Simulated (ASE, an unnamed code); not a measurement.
# A ladder of settings on BN(111) slab, H on both faces (150 atoms)

Aim: see how far forces, energy and gap of BN(111) slab, H on both faces (150 atoms) move when the settings change, and what each change costs. A setting counts as converged where the r.m.s. difference of forces stays under 1 % of the r.m.s. force.

Calculated with the unnamed code; Kohn-Sham DFT, PBE, PAW (set soft_2), plane waves.

Most raw output is cut from this account.

## (1) The structure

The cell holds 150 atoms: 50 B, 50 N and 50 H. Cell: a = 12.784 Å, b = 12.784 Å, c = 16.820 Å, α = 90.0°, β = 90.0°, γ = 60.0°. It derives from BN (zinc-blende). Zinc-blende BN (a = 3.616 Å), (111) slab of 4 atomic planes, 5 x 5 surface cells, H on the broken bonds of both faces, 12 Å of vacuum; displaced by a Gaussian of 0.02 Å. Regions: slab, 100 atoms (50 B and 50 N); hydrogen, 50 atoms (50 H). Vacuum lies along c.

Before any run, some limits are plain. Beside vacuum, support functions can miss their usual error bounds without a warning. Only the Γ point is sampled in the main run, in a cell whose shortest periodic width is 11 Å.

## (2) Plane-wave single point

The first run fixes the reference, at a cutoff of 420 eV.

The input, input.yaml:

```yaml
crystal:
  lattice:
    - [12.78449, 0.0, 0.0]
    - [6.39225, 11.07169, 0.0]
    - [0.0, 0.0, 16.81962]
  atoms:
    - { symbol: B, position: [0.1295, 0.13885, 0.44962] }
    - { symbol: "N", position: [0.00049, 0.99988, 0.41839] }
    - { symbol: B, position: [0.06795, 0.0644, 0.57383] }
    - { symbol: "N", position: [0.13342, 0.13304, 0.54183] }
    - { symbol: B, position: [0.13549, 0.33168, 0.44454] }
    - { symbol: "N", position: [0.00255, 0.19823, 0.41733] }
    - { symbol: B, position: [0.06745, 0.26508, 0.57352] }
    - { symbol: "N", position: [0.13165, 0.33586, 0.54423] }
    - { symbol: B, position: [0.13483, 0.53376, 0.44843] }
    - { symbol: "N", position: [0.00126, 0.39914, 0.41835] }
    - { symbol: B, position: [0.06411, 0.46793, 0.57096] }
    - { symbol: "N", position: [0.13317, 0.53404, 0.54204] }
    - { symbol: B, position: [0.13143, 0.73184, 0.44868] }
    - { symbol: "N", position: [0.00056, 0.60199, 0.41824] }
    - { symbol: B, position: [0.06689, 0.66792, 0.5743] }
    - { symbol: "N", position: [0.1325, 0.73302, 0.54149] }
    - { symbol: B, position: [0.13799, 0.93402, 0.45051] }
    - { symbol: "N", position: [0.99962, 0.80424, 0.4167] }
    - { symbol: B, position: [0.06638, 0.86497, 0.57414] }
    - { symbol: "N", position: [0.13609, 0.93145, 0.54499] }
    - { symbol: B, position: [0.33201, 0.13536, 0.44839] }
    - { symbol: "N", position: [0.20005, 0.00016, 0.41886] }
    - { symbol: B, position: [0.26431, 0.06763, 0.57191] }
    - { symbol: "N", position: [0.33302, 0.13296, 0.53895] }
    - { symbol: B, position: [0.33303, 0.33429, 0.44883] }
    - { symbol: "N", position: [0.2025, 0.19832, 0.41654] }
    - { symbol: B, position: [0.26427, 0.2681, 0.57344] }
    - { symbol: "N", position: [0.33569, 0.33328, 0.54273] }
    - { symbol: B, position: [0.33013, 0.53456, 0.44768] }
    - { symbol: "N", position: [0.20125, 0.39965, 0.41719] }
    - { symbol: B, position: [0.26466, 0.46803, 0.57231] }
    - { symbol: "N", position: [0.33209, 0.53236, 0.54106] }
    [... 112 atom lines left out ...]
    - { symbol: H, position: [0.79773, 0.3997, 0.36007] }
    - { symbol: H, position: [0.86591, 0.46391, 0.64473] }
    - { symbol: H, position: [0.80202, 0.59936, 0.35637] }
    - { symbol: H, position: [0.8659, 0.66933, 0.64388] }
    - { symbol: H, position: [0.79874, 0.79905, 0.35551] }
    - { symbol: H, position: [0.86581, 0.86788, 0.64574] }
kpoints:
  mp_grid: { grid: [1, 1, 1] }
hamiltonian:
  xc: pbe
scf:
  occupations: { method: fermi_dirac, width: 0.05 }
output:
  forces: true
  populations: intrinsic
  dos:
    method: { smearing: { sigma: 0.1 } }
    de: 0.1
    projected:
      site_lists:
        B: [B]
        H: [H]
        "N": ["N"]
        hydrogen: [100, 101, 102, 103, 104, 105, 106, 107, 108, 109, 110, 111, 112, 113, 114, 115, 116, 117, 118, 119, 120, 121, 122, 123, 124, 125, 126, 127, 128, 129, 130, 131, 132, 133, 134, 135, 136, 137, 138, 139, 140, 141, 142, 143, 144, 145, 146, 147, 148, 149]
  eigenvalues: true
  write_density: true
  write_potential: true
  volumetric_format: npy
  elf: true
```

Run with:

```console
dft run input.yaml --threads 4 --pin off --max-ram 15872MiB --backend cpu --events-out ev --progress --plain --runs-dir out
```

Wall time 46 s (4 threads of Arm Neoverse V1, shared host); peak memory 2.8 GiB; 2.9 min of CPU time.

The program notes that the exchange-correlation potential is rough where the density is thin.

The run gave:

```
free energy                                      : -27888.6939 eV
free energy per atom                             : -185.9246 eV/atom
SCF cycles                                       : 9
r.m.s. force component                           : 1.013 eV/Å
longest force                                    : 5.971 eV/Å
Fermi energy                                     : 0.1456 eV
gap (highest filled to lowest empty level) : 1.15 eV
```

The r.m.s. force component of 1.0 eV/Å sets the scale for the differences below.

## (3) JTH PAW set (1320 eV)

Another set of potentials is tried, to see how much of the result hangs on them. Both sets freeze the same number of core electrons. Besides, the cutoff goes from 420 to 1320 eV.

This step: Kohn-Sham DFT, PBE, PAW (jth set), plane waves (unnamed code).

input.yaml, as its differences from that of step 2:

```diff
@@ -11,2 +11,3 @@
   xc: pbe
+  pseudopotentials: { kind: paw, source: jth }
 scf:
@@ -15,5 +16,5 @@
   forces: true
-  populations: intrinsic
+  populations: true
   dos:
-    method: { smearing: { sigma: 0.1 } }
+    method: { smearing: { sigma: 0.08 } }
     de: 0.1
@@ -26,5 +27 @@
   eigenvalues: true
-  write_density: true
-  write_potential: true
-  volumetric_format: npy
-  elf: true
```

Run time: 7.1 min. Hardware: 4 threads; peak memory 9 GiB; 27 min of CPU time.

Notices of the run: radial quadrature taken.

Keys that differ from the reference: hamiltonian.pseudopotentials.kind = "paw" and hamiltonian.pseudopotentials.source = "jth".

Forces differ from the reference by 4.5 meV/Å r.m.s., 0.45 % of their size. It took 7.1 min and 11 cycles; the reference's time can't be set against it, since the two runs asked for unlike analyses.

## (4) Functional RPBE

This functional strengthens the gradient correction of exchange, which tends to weaken binding against PBE.

This step: Kohn-Sham DFT, RPBE, PAW (set soft_2), plane waves (unnamed code).

input.yaml, as its differences from that of step 3:

```diff
@@ -10,4 +10,3 @@
 hamiltonian:
-  xc: pbe
-  pseudopotentials: { kind: paw, source: jth }
+  xc: rpbe
 scf:
```

Elapsed: 42 s, on 4 threads; peak memory 2.8 GiB; 2.7 min of CPU time.

Forces differ from the reference by 66 meV/Å r.m.s., 6.5 % of their size; the gap by -0.061 eV.

## (5) Support functions medium

The cell is solved in localised support functions.

This step: Kohn-Sham DFT, PBE, PAW (set soft_2), localised support functions (medium) (unnamed code).

input.yaml, as its differences from that of step 4:

```diff
@@ -10,5 +10,8 @@
 hamiltonian:
-  xc: rpbe
+  xc: pbe
 scf:
   occupations: { method: fermi_dirac, width: 0.05 }
+  eigensolver: { kind: { support_functions: { accuracy: medium } } }
+  mixing: { beta: 0.4 }
+  max_iter: 150
 output:
@@ -17,3 +20,3 @@
   dos:
-    method: { smearing: { sigma: 0.08 } }
+    method: { smearing: { sigma: 0.1 } }
     de: 0.1
```

The job ended after 3.3 min (4 threads; peak memory 5.4 GiB; 13 min of CPU time).

The program notes that the band table was not solved further than the SCF left it and it switched symmetry off.

Keys that differ from the reference: support_functions.accuracy = "medium", scf.max_iter = 150 and scf.mixing.beta = 0.4.

Forces differ from the reference by 4.5 meV/Å r.m.s., 0.44 % of their size, within a tolerance of 1 %; the energy by -3.7 meV/atom. It took 3.3 min and 12 cycles; the reference's time can't be set against it, since the two runs asked for unlike analyses.

## (6) Cutoff 500 eV

A higher cutoff tests whether the basis of the reference is converged. It goes from 420 to 500 eV.

This step: Kohn-Sham DFT, PBE, PAW (set soft_2), plane waves (unnamed code).

input.yaml, as its differences from that of step 5:

```diff
@@ -13,5 +13,2 @@
   occupations: { method: fermi_dirac, width: 0.05 }
-  eigensolver: { kind: { support_functions: { accuracy: medium } } }
-  mixing: { beta: 0.4 }
-  max_iter: 150
 output:
@@ -20,3 +17,3 @@
   dos:
-    method: { smearing: { sigma: 0.1 } }
+    method: { smearing: { sigma: 0.08 } }
     de: 0.1
@@ -29 +26,3 @@
   eigenvalues: true
+basis:
+  ecutwfc: "500 eV"
```

Run time: 55 s. Hardware: 4 threads; peak memory 3.4 GiB.

Forces differ from the reference by 2.6 meV/Å r.m.s., 0.26 % of their size, well within a tolerance of 1 %; the energy by -2.9 meV/atom.

## (7) K-mesh 2×2×1

A denser mesh tests the sampling of the Brillouin zone.

input.yaml, as its differences from that of step 6:

```diff
@@ -8,3 +8,3 @@
 kpoints:
-  mp_grid: { grid: [1, 1, 1] }
+  mp_grid: { grid: [2, 2, 1] }
 hamiltonian:
@@ -17,3 +17,3 @@
   dos:
-    method: { smearing: { sigma: 0.08 } }
+    method: { smearing: { sigma: 0.15 } }
     de: 0.1
@@ -26,3 +26 @@
   eigenvalues: true
-basis:
-  ecutwfc: "500 eV"
```

Run time: 3.5 min. Hardware: 4 threads; peak memory 12 GiB; 14 min of CPU time.

The program notes that it cut back its work space to fit the memory limit.

Forces differ from the reference by 7.9 meV/Å r.m.s., 0.78 % of their size, within a tolerance of 1 %; the energy by -2.9 meV/atom and the gap by +0.010 eV. It took 3.5 min and 9 cycles; the reference's time can't be set against it, since the two runs asked for unlike analyses.

## (8) Support functions low

With localised support functions most steps grow linearly with size, though the diagonalisation grows faster unless the density matrix is cut; this run measures error and cost at this size.

This step: Kohn-Sham DFT, PBE, PAW (set soft_2), localised support functions (low) (unnamed code).

input.yaml, as its differences from that of step 7:

```diff
@@ -8,3 +8,3 @@
 kpoints:
-  mp_grid: { grid: [2, 2, 1] }
+  mp_grid: { grid: [1, 1, 1] }
 hamiltonian:
@@ -13,2 +13,5 @@
   occupations: { method: fermi_dirac, width: 0.05 }
+  eigensolver: { kind: { support_functions: { accuracy: low } } }
+  mixing: { beta: 0.4 }
+  max_iter: 150
 output:
```

Run time: 2.9 min. Hardware: 4 threads; peak memory 5.2 GiB.

Keys that differ from the reference: support_functions.accuracy = "low", scf.max_iter = 150 and scf.mixing.beta = 0.4.

Forces differ from the reference by 4.5 meV/Å r.m.s., 0.45 % of their size, within a tolerance of 1 %; the energy by -3.7 meV/atom. It took 2.9 min and 11 cycles; the reference's time can't be set against it, since the two runs asked for unlike analyses.

## (9) With scf.lower_state_search = "off"

Changed here: scf.lower_state_search = "off".

This step: Kohn-Sham DFT, PBE, PAW (set soft_2), plane waves (unnamed code).

input.yaml, as its differences from that of step 8:

```diff
@@ -13,10 +13,8 @@
   occupations: { method: fermi_dirac, width: 0.05 }
-  eigensolver: { kind: { support_functions: { accuracy: low } } }
-  mixing: { beta: 0.4 }
-  max_iter: 150
+  lower_state_search: "off"
 output:
   forces: true
-  populations: true
+  populations: intrinsic
   dos:
-    method: { smearing: { sigma: 0.15 } }
+    method: { smearing: { sigma: 0.08 } }
     de: 0.1
```

Run time: 42 s. Hardware: 4 threads; peak memory 2.8 GiB; 2.7 min of CPU time.

Forces differ from the reference by 0 meV/Å r.m.s., 0 % of their size. The change had no effect here: energy, forces and cycles are those of the reference.

## (10) Cost against change

Each row is set against the plane-wave reference (Kohn-Sham DFT, PBE, PAW (set soft_2), plane waves; r.m.s. force component 1.01 eV/Å). Energies are set beside the reference only for runs with its functional, potentials and electron count. Times are for 4 threads of Arm Neoverse V1, shared host. The reference's time includes ELF and grids, which some other runs skip.

```
                           run  Δ force, r.m.s. (meV/Å)  share of r.m.s. force (%)  Δ energy (meV/atom)  Δ gap (eV)  cycles     time  host memory (GiB)
                     reference                        -                          -                    -           -       9     46 s                2.8
         JTH PAW set (1320 eV)                     4.51                      0.446                    -     -0.0025      11  7.1 min                9.0
               functional RPBE                     66.2                       6.53                    -     -0.0607       9     42 s                2.8
      support functions medium                     4.49                      0.444                -3.72     -6.0e-4      12  3.3 min                5.4
                 cutoff 500 eV                     2.63                      0.260                -2.91      1.0e-4       9     55 s                3.4
                  k-mesh 2×2×1                     7.91                      0.780                -2.88      0.0104       9  3.5 min                 12
         support functions low                     4.54                      0.448                -3.72      2.0e-4      11  2.9 min                5.2
scf.lower_state_search = "off"                        0                          0                    0           0       9     42 s                2.8
```

(Continued in part 2 of 2.)

[Logs are printed without paths, hosts, clocks, repeated set-up lines and the standing remarks that a program may print on its own settings, such as how far it seeks lower states.]

[Hosts, paths, dates, database ids (printed as entryN), source tags and the programs' standing remarks are cut or masked in the printed files.]
